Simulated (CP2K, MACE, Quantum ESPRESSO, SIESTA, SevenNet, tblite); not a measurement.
# Counterpoise by hand: beta-cristobalite SiO2 on Si(001), 8 planes of Si in the oxide (100 atoms), CP2K double zeta, PBE+D3(BJ)

The cell holds 100 atoms (48 Si, 36 O and 16 H). Recipe: Eight planes of Si(001) in a cell of 7.73 Å, with 8 Si planes of ideal beta-cristobalite stretched to that cell (and shortened by 10 % along the normal); half of the surface Si bond to the oxide by two O, the other half take two H; H on the bottom face and on the outer O; displaced by a Gaussian of 0.06 Å, 15 Å of vacuum, lowest layers held. Relaxed with the MACE-MP-0b2 potential. The H of the bottom face were then freed and relaxed too. Lattice constants are starting values near those of PBE.

Calculated with CP2K 2026.2: PBE+D3(BJ); DZVP-MOLOPT-SR, GTH-PBE potentials, 600 Ry; k-points Γ. All runs use one cell and frozen positions; the face is 59.82 Å².

```
                                              run  free energy (eV)
                                       whole cell        -21165.372
                                 lower part alone         -3607.466
                                 upper part alone        -17541.615
lower part, with the upper part's basis functions         -3607.529
upper part, with the lower part's basis functions        -17541.800
```

**Question.** Find the interaction energy per area with and without counterpoise, and the basis set superposition error of each part.

**Working.**

Uncorrected: -21165.372 − (-3607.466) − (-17541.615) = -16.291 eV, or -272.3 meV/Å².

The added functions change the lower part by -3607.529 − (-3607.466) = -0.063 eV and the upper part by -17541.800 − (-17541.615) = -0.185 eV, both downwards, as a larger basis should.

Counterpoise: -21165.372 − (-3607.529) − (-17541.800) = -16.043 eV, or -268.2 meV/Å².

A plane-wave run of the same three cells (Quantum ESPRESSO, PBE+D3(BJ); plane waves, SSSP efficiency, 60/480 Ry; k-points Γ), whose basis doesn't follow the atoms, gives -16.545 eV, or -276.6 meV/Å². The uncorrected value lies 4.3 meV/Å² from it and the corrected one 8.4, on the same side.

Limits: the two programs also differ in potentials, and the geometry isn't a DFT minimum.

Wall times in the study that this comes from, which may hold more runs than are used here, on shared hosts:

| program | run | level | formula | atoms | k-mesh | basis | hardware | runs | wall time |
| --- | --- | --- | --- | --- | --- | --- | --- | --- | --- |
| Quantum ESPRESSO's pw.x | SCF | PBE+D3(BJ) | Si12H4O9; Si8H3; Si4HO9 | 44 to 100 | 1×1×1 | – | 4 MPI ranks of Arm Neoverse V2 | 7 | 4.3 to 16 min each |

[Logs are printed without paths, hosts, clocks, repeated set-up lines and the standing remarks that a program may print on its own settings, such as how far it seeks lower states.]

[Hosts, paths, dates, database ids (printed as entryN), source tags and the programs' standing remarks are cut or masked in the printed files.]

[This study's Quantum ESPRESSO runs used version 7.5.]
